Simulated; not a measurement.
# C on Ru(0001): change of the work function, part 2 of 5

Wanted: Δφ(θ) for C/Ru(0001), starting from the bridge site.

Plane-wave DFT, r2SCAN, built-in PAW.

So far, work function, upper face (eV): step 2 (the clean slab) 5.02.

In doubt: Bader basins on short bonds can need a finer grid, which would bear on Bader charges.

## 3. Adsorbate added, k-mesh 7×7×1, coverage 0.25 ML

System of this step: C/Ru(0001). The cell holds 17 atoms: 16 Ru and 1 C. Cell: a = 5.400 Å, b = 5.400 Å, c = 26.084 Å, α = 90.0°, β = 90.0°, γ = 60.0°. Vacuum lies along c.

The clean slab as it ended is repeated in the plane and the adsorbate is set on one face; the cell's size fixes the coverage, and the k-mesh shrinks with it to keep the sampling density about even. Adsorbate and upper layers relax, since the dipole depends on the height.

input.yaml

```yaml
crystal:
  lattice:
    - [5.4, 0.0, 0.0]
    - [2.7, 4.6765371804, 0.0]
    - [0.0, 0.0, 26.0837068257]
  atoms:
    - { symbol: Ru, position: [0.3333333333, 0.3333333333, 0.3450429826] }
    - { symbol: Ru, position: [0.0, 0.0, 0.4270251953] }
    - { symbol: Ru, position: [0.3333333333, 0.3333333333, 0.508737777] }
    - { symbol: Ru, position: [0.0, 0.0, 0.5873916062] }
    - { symbol: Ru, position: [0.3333333333, 0.8333333333, 0.3450429826] }
    - { symbol: Ru, position: [0.0, 0.5, 0.4270251953] }
    - { symbol: Ru, position: [0.3333333333, 0.8333333333, 0.508737777] }
    - { symbol: Ru, position: [0.0, 0.5, 0.5873916062] }
    - { symbol: Ru, position: [0.8333333333, 0.3333333333, 0.3450429826] }
    - { symbol: Ru, position: [0.5, 0.0, 0.4270251953] }
    - { symbol: Ru, position: [0.8333333333, 0.3333333333, 0.508737777] }
    - { symbol: Ru, position: [0.5, 0.0, 0.5873916062] }
    - { symbol: Ru, position: [0.8333333333, 0.8333333333, 0.3450429826] }
    - { symbol: Ru, position: [0.5, 0.5, 0.4270251953] }
    - { symbol: Ru, position: [0.8333333333, 0.8333333333, 0.508737777] }
    - { symbol: Ru, position: [0.5, 0.5, 0.5873916062] }
    - { symbol: C, position: [0.25, 0.0, 0.6549570174] }
kpoints:
  mp_grid: { grid: [7, 7, 1] }
hamiltonian:
  xc: r2scan
scf:
  occupations: { method: fermi_dirac, width: 0.1 }
  convergence: { dr2_threshold: 1.0e-08 }
efield:
  axis: 3
  dipole_correction: true
  ramp_position: 0.97
  ramp_width: 0.06
relax:
  f_tol: 0.02
  max_steps: 60
  constraints: [{ sites: [0, 1, 4, 5, 8, 9, 12, 13] }]
output:
  bader: true
  dos: { projected: true, e_range: [-8, 4] }
  write_potential: true
  write_density: true
  volumetric_format: npy
  elf: true
```

Started as:

```console
$ dft run input.yaml --threads 4 --pin off --max-ram 12288MiB --backend cpu --events-out ev --progress --plain --runs-dir out
```

Numbers of over 12 decimals in the logs are rounded to 6 here.

Log:

```text
[...]
Crystal: 17 atoms, lattice volume = 658.700 Å³
Basis set: ecut = 500 eV, 16703 PW (Γ), exchange–correlation on 160×160×768 points (64 copies of the dense FFT grid, shifted against one another)
Bands: 156, of which v1, the nominal top of the filled ones, is band 130 counted from 1 (129 counted from 0)
Symmetry: 2 space group operations
[...]
k-points: 16 of 49 (time reversal used)
[...]
SCF iter   1: F=—  HF=-94491.118757 eV  |F-HF|=—  |Δ(HF+E_count)|=         —  Δρ=1.07e-2  dr2=3.63e0  dr2_τ=1.68e-1  ethr=1.77e-3  p=-0.157 e·Å  D=-4.32e-2 V/Å  ΔV_dip=1.13 eV  dr2_dipole=7.68e-1  V_vac-E_F(+/−)=5.91/4.78 eV  ⟨swp⟩=8.8  Hψ=11649  notcnv=0
[...]
SCF iter  10: F=-94491.250050 eV  HF=-94491.250050 eV  |F-HF|=9.26e-9  |Δ(HF+E_count)|=   4.18e-9  Δρ=8.81e-7  dr2=7.29e-9  dr2_τ=4.92e-10  ethr=3.85e-12  p=-0.149 e·Å  D=-4.08e-2 V/Å  ΔV_dip=1.06 eV  dr2_dipole=1.10e-9  V_vac-E_F(+/−)=6.13/5.07 eV  ⟨swp⟩=9.9  Hψ=20576  notcnv=0
SCF 1 converged in 10 iterations: F = -94491.250050 eV  dr2 = 7.29e-9
[...]
relax step   1: F+E_penalty+E_count = -94491.25005045 eV  Δ(F+E_penalty+E_count) = +0.000e0 eV  max|allowed force component| = 4.911e0 eV/Å  Δτ_max = 0.0000 Å  (10 SCF iters, accepted)
[...]
SCF iter  11: F=-94492.500811 eV  HF=-94492.500811 eV  |F-HF|=7.13e-9  |Δ(HF+E_count)|=   7.61e-9  Δρ=4.45e-7  dr2=1.91e-9  dr2_τ=1.42e-10  ethr=3.85e-12  p=-0.117 e·Å  D=-3.20e-2 V/Å  ΔV_dip=0.84 eV  dr2_dipole=1.07e-10  V_vac-E_F(+/−)=5.89/5.05 eV  ⟨swp⟩=12.1  Hψ=19111  notcnv=0
SCF 2 converged in 11 iterations: F = -94492.500811 eV  dr2 = 1.91e-9
relax step   2: F+E_penalty+E_count = -94492.50081066 eV  Δ(F+E_penalty+E_count) = -1.251e0 eV  max|allowed force component| = 3.773e0 eV/Å  Δτ_max = 0.1948 Å  (11 SCF iters, accepted)
SCF iter   1: F=—  HF=-94492.484221 eV  |F-HF|=—  |Δ(HF+E_count)|=         —  Δρ=6.91e-3  dr2=4.21e-1  dr2_τ=1.55e0  ethr=1.76e-3  p=-0.117 e·Å  D=-3.20e-2 V/Å  ΔV_dip=0.84 eV  dr2_dipole=2.37e-2  V_vac-E_F(+/−)=5.89/5.06 eV  ⟨swp⟩=4.4  Hψ=6653  notcnv=0  defer=1
[...]
SCF iter  10: F=-94493.068296 eV  HF=-94493.068296 eV  |F-HF|=1.28e-8  |Δ(HF+E_count)|=   3.60e-8  Δρ=1.04e-6  dr2=9.19e-9  dr2_τ=9.51e-10  ethr=3.85e-12  p=-0.082 e·Å  D=-2.25e-2 V/Å  ΔV_dip=0.59 eV  dr2_dipole=2.21e-10  V_vac-E_F(+/−)=5.64/5.05 eV  ⟨swp⟩=10.2  Hψ=21063  notcnv=0
SCF 3 converged in 10 iterations: F = -94493.068296 eV  dr2 = 9.19e-9
[...]
relax step   3: F+E_penalty+E_count = -94493.06829591 eV  Δ(F+E_penalty+E_count) = -5.675e-1 eV  max|allowed force component| = 1.157e0 eV/Å  Δτ_max = 0.1948 Å  (10 SCF iters, accepted)
[...]
relax step   4: F+E_penalty+E_count = -94493.29014407 eV  Δ(F+E_penalty+E_count) = -2.218e-1 eV  max|allowed force component| = 6.777e-1 eV/Å  Δτ_max = 0.1949 Å  (11 SCF iters, accepted)
[...]
relax step   5: F+E_penalty+E_count = -94493.50979625 eV  Δ(F+E_penalty+E_count) = -2.197e-1 eV  max|allowed force component| = 1.014e0 eV/Å  Δτ_max = 0.1951 Å  (10 SCF iters, accepted)
[...]
relax step   6: F+E_penalty+E_count = -94493.73988463 eV  Δ(F+E_penalty+E_count) = -2.301e-1 eV  max|allowed force component| = 7.343e-1 eV/Å  Δτ_max = 0.1950 Å  (10 SCF iters, accepted)
[...]
relax step   7: F+E_penalty+E_count = -94493.83951940 eV  Δ(F+E_penalty+E_count) = -9.963e-2 eV  max|allowed force component| = 1.149e-1 eV/Å  Δτ_max = 0.2000 Å  (10 SCF iters, accepted)
SCF iter   1: F=—  HF=-94493.760088 eV  |F-HF|=—  |Δ(HF+E_count)|=         —  Δρ=1.34e-3  dr2=1.05e-2  dr2_τ=1.83e-1  ethr=6.31e-5  p=-0.062 e·Å  D=-1.69e-2 V/Å  ΔV_dip=0.44 eV  dr2_dipole=3.16e-5  V_vac-E_F(+/−)=5.48/5.03 eV  ⟨swp⟩=2.3  Hψ=4887  notcnv=0  defer=4
[...]
SCF iter   8: F=-94493.842133 eV  HF=-94493.842133 eV  |F-HF|=2.46e-8  |Δ(HF+E_count)|=   1.49e-7  Δρ=1.14e-6  dr2=8.07e-9  dr2_τ=7.41e-10  ethr=3.85e-12  p=-0.062 e·Å  D=-1.70e-2 V/Å  ΔV_dip=0.44 eV  dr2_dipole=2.75e-10  V_vac-E_F(+/−)=5.48/5.03 eV  ⟨swp⟩=11.3  Hψ=21540  notcnv=0
SCF 8 converged in 8 iterations: F = -94493.842133 eV  dr2 = 8.07e-9
relax step   8: F+E_penalty+E_count = -94493.84213255 eV  Δ(F+E_penalty+E_count) = -2.613e-3 eV  max|allowed force component| = 1.436e-2 eV/Å  Δτ_max = 0.0365 Å  (8 SCF iters, accepted)
NSCF: frozen V_eff on 16 k-points
[...]
SCF iter   2: F=-94493.842133 eV  HF=-94493.842133 eV  |F-HF|=1.19e-9  |Δ(HF+E_count)|=   2.45e-8  Δρ=6.41e-7  dr2=5.23e-9  dr2_τ=2.66e-10  ethr=3.10e-12  p=-0.062 e·Å  D=-1.70e-2 V/Å  ΔV_dip=0.44 eV  dr2_dipole=9.45e-12  V_vac-E_F(+/−)=5.48/5.03 eV  ⟨swp⟩=10.8  Hψ=17854  notcnv=0
SCF 9 converged in 2 iterations: F = -94493.842133 eV  dr2 = 5.23e-9
[...]
SCF converged after 2 iterations
Free energy (F): -94493.842133 eV
[...]
Internal energy: -94493.253648 eV  (E = F + TS)
E sigma→0 (E₀):  -94493.547890 eV
Entropy (-TS):   -0.588484 eV (-34.617 meV/atom)
Fermi energy:    4.397038 eV
Dipole field:    D = -0.016968 V/Å  (p = -0.061766 e·Å, saw-weighted, corrected)
Work function:   Φ+ = 5.4769 eV   Φ− = 5.0343 eV
[...]
--- Forces (eV/Å), atoms counted from 1 ---
  atom   1  Ru    -0.21283333     0.12288093     0.95354531
  atom   2  Ru    -0.04435636     0.02228150    -0.56617613
  atom   3  Ru     0.00804822     0.00753293    -0.00780477
  atom   4  Ru     0.00496630     0.00627951     0.00326359
  atom   5  Ru     0.00000000    -0.00005134     0.63795172
  atom   6  Ru     0.00000000    -0.00090774    -1.78765688
  atom   7  Ru     0.00000000    -0.00293364     0.00371330
  atom   8  Ru     0.00000000    -0.00295964     0.00957356
  atom   9  Ru     0.21283333     0.12288093     0.95354531
  atom  10  Ru     0.04435636     0.02228150    -0.56617613
  atom  11  Ru    -0.00804822     0.00753293    -0.00780477
  atom  12  Ru    -0.00496630     0.00627951     0.00326359
  atom  13  Ru     0.00000000    -0.24559848     0.95398837
  atom  14  Ru     0.00000000    -0.05375089    -0.56262780
  atom  15  Ru     0.00000000    -0.00262987    -0.01434110
  atom  16  Ru     0.00000000    -0.01032230    -0.01314553
  atom  17  C      0.00000000     0.00123949     0.00689315
  max |Σ_I F_I| component: 3.53e-5 eV/Å
--- Band table (eV; the first three rows and the last of 16) ---
  k-point 0: bands = [... 126 lower, 5.0732, 5.1423, 5.1428, 5.3884, 5.3886, 5.4750, 5.5457, 5.5465, ... 22 higher]
  k-point 1: bands = [... 126 lower, 4.5184, 4.8640, 4.9531, 5.0796, 5.1920, 5.2665, 5.3231, 5.3353, ... 22 higher]
  k-point 2: bands = [... 126 lower, 4.2169, 4.2661, 4.2944, 4.4482, 4.6808, 4.7067, 4.9319, 4.9385, ... 22 higher]
  k-point 15: bands = [... 126 lower, 3.7523, 3.7942, 3.9728, 4.0475, 4.1563, 4.4137, 4.5212, 4.5985, ... 22 higher]
--- Relaxed structure (8 steps of the walk, 8 accepted, 0 SCFs on fresh bases) ---
  F+E_penalty+E_count = -94493.84213255 eV   max|allowed force component| = 1.436e-2 eV/Å
  atoms:
    - { symbol: Ru, position: [0.333333, 0.3333333333, 0.345043] }
    - { symbol: Ru, position: [0.0, 0.0, 0.4270251953] }
    - { symbol: Ru, position: [0.334628, 0.332494, 0.509672] }
    - { symbol: Ru, position: [-0.014952, 0.00732514, 0.590458] }
    - { symbol: Ru, position: [0.333333, 0.833333, 0.345043] }
    - { symbol: Ru, position: [2.7755575615628914e-17, 0.500000, 0.4270251953] }
    - { symbol: Ru, position: [0.333381, 0.833237, 0.507690] }
    - { symbol: Ru, position: [4.874212747488227e-5, 0.499903, 0.587035] }
    - { symbol: Ru, position: [0.833333, 0.3333333333, 0.345043] }
    - { symbol: Ru, position: [0.5, 0.0, 0.4270251953] }
    - { symbol: Ru, position: [0.832878, 0.332494, 0.509672] }
    - { symbol: Ru, position: [0.507627, 0.00732514, 0.590458] }
    - { symbol: Ru, position: [0.83333333335, 0.833333, 0.345043] }
    - { symbol: Ru, position: [0.500000, 0.500000, 0.4270251953] }
    - { symbol: Ru, position: [0.832743, 0.834514, 0.509680] }
    - { symbol: Ru, position: [0.507480, 0.485040, 0.590489] }
    - { symbol: C, position: [0.333340, -0.166681, 0.629458] }
--- Bader charges: 17 sites ---
  site symbol  charge [e]  shift [e]
     0     Ru     -0.0589     0.0001
     1     Ru      0.0579     0.0001
     2     Ru      0.0306     0.0000
     3     Ru      0.1549     0.0000
     4     Ru     -0.0546     0.0000
     5     Ru      0.0613     0.0001
     6     Ru      0.0505     0.0000
     7     Ru      0.0421     0.0001
     8     Ru     -0.0589     0.0001
     9     Ru      0.0579     0.0001
    10     Ru      0.0306     0.0000
    11     Ru      0.1549     0.0000
    12     Ru     -0.0589     0.0001
    13     Ru      0.0578     0.0001
    14     Ru      0.0306     0.0000
    15     Ru      0.1549     0.0000
    16      C     -0.6529     0.0001
  estimated error of the sums over rays = 5.1e-4 e
```

The job ended after 18 min (4 threads of Arm Neoverse V1, shared host; peak memory 5.3 GiB; 68 min of CPU time).

The steps of the relaxation:

| step | energy less that of the first step (eV) | largest force component (eV/Å) |
| --- | --- | --- |
| 1 | 0.0000 | 4.9114 |
| 2 | -1.2508 | 3.7734 |
| 3 | -1.8182 | 1.1573 |
| 4 | -2.0401 | 0.6777 |
| 5 | -2.2597 | 1.0140 |
| 6 | -2.4898 | 0.7343 |
| 7 | -2.5895 | 0.1149 |
| 8 | -2.5921 | 0.0144 |

The run keeps the 2 symmetry operations that it works with, so distortions that break them were not tested.

The atoms that moved most (Å):

| atom | dx | dy | dz | length |
| --- | --- | --- | --- | --- |
| C17 | 0.000 | -0.779 | -0.665 | 1.025 |
| Ru16 | 0.000 | -0.070 | 0.081 | 0.107 |
| Ru12 | 0.061 | 0.034 | 0.080 | 0.106 |
| Ru4 | -0.061 | 0.034 | 0.080 | 0.106 |
| Ru7 | 0.000 | 0.000 | -0.027 | 0.027 |
| Ru15 | 0.000 | 0.006 | 0.025 | 0.025 |
| Ru3 | 0.005 | -0.004 | 0.024 | 0.025 |
| Ru11 | -0.005 | -0.004 | 0.024 | 0.025 |

Final coordinates:

```cif
data_structure
_symmetry_space_group_name_H-M 'P 1'
_symmetry_Int_Tables_number 1
_cell_length_a 5.4000
_cell_length_b 5.4000
_cell_length_c 26.0837
_cell_angle_alpha 90.000
_cell_angle_beta 90.000
_cell_angle_gamma 60.000
_cell_volume 658.70
loop_
_atom_site_label
_atom_site_type_symbol
_atom_site_fract_x
_atom_site_fract_y
_atom_site_fract_z
_atom_site_occupancy
Ru1 Ru 0.33333 0.33333 0.34504 1
Ru2 Ru 0.00000 0.00000 0.42703 1
Ru3 Ru 0.33463 0.33249 0.50967 1
Ru4 Ru 0.98505 0.00733 0.59046 1
Ru5 Ru 0.33333 0.83333 0.34504 1
Ru6 Ru 0.00000 0.50000 0.42703 1
Ru7 Ru 0.33338 0.83324 0.50769 1
Ru8 Ru 0.00005 0.49990 0.58704 1
Ru9 Ru 0.83333 0.33333 0.34504 1
Ru10 Ru 0.50000 0.00000 0.42703 1
Ru11 Ru 0.83288 0.33249 0.50967 1
Ru12 Ru 0.50763 0.00733 0.59046 1
Ru13 Ru 0.83333 0.83333 0.34504 1
Ru14 Ru 0.50000 0.50000 0.42703 1
Ru15 Ru 0.83274 0.83451 0.50968 1
Ru16 Ru 0.50748 0.48504 0.59049 1
C17 C 0.33334 0.83332 0.62946 1
```

This step gave:

| Quantity | Value |
| --- | --- |
| energy at zero smearing | -94493.5479 eV |
| work function, upper face | 5.477 eV |
| work function, lower face | 5.034 eV |
| dipole along the normal | -0.06177 e·Å |
| step between the vacuum levels | 0.4426 eV |

Running mean over 2.138 Å of the planar mean; the ramp of the sawtooth is left out. The electron's electrostatic potential energy less the Fermi level by z:

| z (Å) | electron's electrostatic potential energy less the Fermi level (eV) |
| --- | --- |
| 3.0 | 5.03 |
| 3.5 | 5.03 |
| 4.0 | 5.03 |
| 4.5 | 5.03 |
| 5.0 | 5.03 |
| 5.5 | 5.01 |
| 6.0 | 4.95 |
| 6.5 | 4.72 |
| 7.0 | 3.92 |
| 7.5 | 0.759 |
| 8.0 | -6.23 |
| 8.5 | -12.3 |
| 9.0 | -14.1 |
| 9.5 | -14.4 |
| 10.0 | -14.5 |
| 10.5 | -14.6 |
| 11.0 | -14.7 |
| 11.5 | -14.8 |
| 12.0 | -14.7 |
| 12.5 | -14.7 |
| 13.0 | -14.8 |
| 13.5 | -14.9 |
| 14.0 | -15.2 |
| 14.5 | -15.3 |
| 15.0 | -15.1 |
| 15.5 | -15.1 |
| 16.0 | -12.7 |
| 16.5 | -5.76 |
| 17.0 | 0.795 |
| 17.5 | 3.81 |
| 18.0 | 5.05 |
| 18.5 | 5.38 |
| 19.0 | 5.46 |
| 19.5 | 5.47 |
| 20.0 | 5.48 |
| 20.5 | 5.48 |
| 21.0 | 5.48 |
| 21.5 | 5.48 |
| 22.0 | 5.48 |
| 22.5 | 5.48 |
| 23.0 | 5.48 |

The density of states has structure finer than the step of the table below, so its rows give means over 0.25 eV, whole bins alone (the curve runs from -8 to 1.98 eV). Peaks (eV: height): -3.970: 67.3, -2.980: 40.4, -2.800: 42.3, -1.950: 35.8, -1.380: 37.6, 0.570: 35.6, 1.410: 35.9.

The density of states by energy, zero at the Fermi level; means over each step:

| energy (eV) | density of states (states/eV a cell) |
| --- | --- |
| -7.75 | 0.411 |
| -7.50 | 0.831 |
| -7.25 | 0.957 |
| -7.00 | 1.05 |
| -6.75 | 1.37 |
| -6.50 | 4.28 |
| -6.25 | 14.1 |
| -6.00 | 16.9 |
| -5.75 | 18.8 |
| -5.50 | 25.6 |
| -5.25 | 18.5 |
| -5.00 | 18.5 |
| -4.75 | 19.6 |
| -4.50 | 20.1 |
| -4.25 | 18.2 |
| -4.00 | 25.8 |
| -3.75 | 13.3 |
| -3.50 | 13.1 |
| -3.25 | 17.8 |
| -3.00 | 26.3 |
| -2.75 | 27.1 |
| -2.50 | 22.8 |
| -2.25 | 27.3 |
| -2.00 | 27.4 |
| -1.75 | 24.8 |
| -1.50 | 24.8 |
| -1.25 | 18.5 |
| -1.00 | 16.2 |
| -0.75 | 14.6 |
| -0.50 | 18.2 |
| -0.25 | 15.9 |
| 0.00 | 17.8 |
| 0.25 | 16.4 |
| 0.50 | 21.8 |
| 0.75 | 18.0 |
| 1.00 | 23.7 |
| 1.25 | 23.5 |
| 1.50 | 26.3 |
| 1.75 | 15.3 |

Projected DOS per atom over height of the atomic layer and energy from the Fermi level. Layers: Ru4 Ru4 Ru4 Ru4 C from below.

Ten even steps from '0' (0.00 states/eV) to '9' (2.08 states/eV), each cell a mean:
```
44431
69951
76651
65451
64341
63351
52341
85561
96672
96662
77781
44551
44442
56653
66552
46444
38863
16731
02322
00000
00000
00000
```
Columns: height of the atomic layer (Å) from 9 to 16.4 (not evenly spaced); rows upwards: energy from the Fermi level (eV) from -7.96 to 1.95.

ELF in the ca plane at fractional y = 0.833, with atoms of Ru and C within 0.2 Å of it. It is the smooth field of the valence electrons, not physical close to the nuclei.

Ten even steps from '0' (0.00) to '9' (0.81), each cell a mean:
```
13677433333334676333333221000000000000000000
15757633333336757533334432100000000000000000
15757633333336757534344432100000000000000000
14777433223334776333333321100000000000000000
23343332343233343333443211100000000000000000
33333332454233333333453233210000000000000000
23333332443333333333334577641000000000000000
13676433333334675332247899863100000000000000
15757633333337657423367459974100000000000000
15756633333337657523367349974100000000000000
14777433223335776332247899963100000000000000
23343332343333343332334688742000000000000000
33333332454233333333443234310000000000000000
23333332454233333333443211100000000000000000
```
Columns run along c (16.0 Å, from fractional 0.30 to 0.92 of the cell), rows up along a (5.4 Å). Atoms in or near the plane, at fractional coordinates: Ru at (0.35, 0.33), Ru at (0.51, 0.33), Ru at (0.35, 0.83), Ru at (0.51, 0.83), C at (0.63, 0.33).

Electrostatic potential energy in the ca plane at fractional y = 0.833, with atoms of Ru and C within 0.2 Å of it. With pseudopotentials it is smooth inside the atoms' cores, unlike the true potential.

Values in eV, 8 rows by 16 columns, each cell a mean:
```
-18 -58  -1   0  -5 -61 -13   0   5   9  10  10  10  10  10  10
-27 -73  -3   4  -9 -76 -20   3   7   9  10  10  10  10  10  10
 -1 -16   1 -10   1 -18  -1  -9   2   9  10  10  10  10  10  10
  4  -2   0 -19   1  -3   2 -13  -1   8  10  10  10  10  10  10
-17 -57  -1   0  -7 -60 -10   1 -26   0  10  10  10  10  10  10
-27 -73  -3   4 -12 -76 -16   2 -45  -5  10  10  10  10  10  10
  0 -16   1 -10   0 -18   0  -6  -3   7  10  10  10  10  10  10
  5  -2   0 -19   1  -2   2 -15   0   9  10  10  10  10  10  10
```
Columns run along c (16.0 Å, from fractional 0.30 to 0.92 of the cell; values clipped at the 3rd and 97th percentile), rows up along a (5.4 Å). Atoms in or near the plane, at fractional coordinates: Ru at (0.35, 0.33), Ru at (0.51, 0.33), Ru at (0.35, 0.83), Ru at (0.51, 0.83), C at (0.63, 0.33).

Valence density in the ca plane at fractional y = 0.833, with atoms of Ru and C within 0.2 Å of it. It is the smooth field of the valence electrons, not physical close to the nuclei.

Ten steps, logarithmic in the rise over the least value, from '0' (0.0 e/Å³) to '9' (9.3 e/Å³), each cell a mean:
```
24787533444335787533443210000000000000000000
26999743333347999633332210000000000000000000
26999743333347999633332210000000000000000000
25788633343336887533443210000000000000000000
13455333555333554334554210000000000000000000
12333334565433333334665321000000000000000000
13454334565333454334554432100000000000000000
24787533444336887433345553200000000000000000
26999743333347998632345664210000000000000000
26999743333348999632345665210000000000000000
25788633343346887433345554200000000000000000
13455333555334554333454432100000000000000000
12333334665433333334664321000000000000000000
12444334565333444334554210000000000000000000
```
Columns run along c (16.0 Å, from fractional 0.30 to 0.92 of the cell), rows up along a (5.4 Å). Atoms in or near the plane, at fractional coordinates: Ru at (0.35, 0.33), Ru at (0.51, 0.33), Ru at (0.35, 0.83), Ru at (0.51, 0.83), C at (0.63, 0.33).

The relaxation took 8 steps and lowered the energy by 2.6 eV; the largest force on the free atoms ends at 0.014 eV/Å.

By hand: a sheet of dipoles makes a step −p/(ε₀A) in the electron's potential. With e/ε₀ = 180.95 V·Å, p = -0.06177 e·Å and A = 25.25 Å², that is −180.95 × (-0.06177) / 25.25 = +0.443 eV, and the two vacuum levels of the run differ by +0.443 eV.

The covered face has 5.48 eV, +0.46 eV against the clean one; the bare back face has moved by -0.04 eV, a measure of how thin the slab is.

(Continued in part 3 of 5.)

[Logs are printed without paths, hosts, clocks, repeated set-up lines and the standing remarks that a program may print on its own settings, such as how far it seeks lower states.]

[Hosts, paths, dates, database ids (printed as entryN), source tags and the programs' standing remarks are cut or masked in the printed files.]

[Maps of the electrostatic potential energy from the program leave out the sawtooth potential of an applied field or a dipole correction, so their vacuum need not be flat; planar profiles and work functions include it.]

[The density of states shown here was stored with 400 of the rows of the run's finer table, so its peaks can read low, often by over a quarter, or be missed, and its means over a window can be off by a tenth or more.]
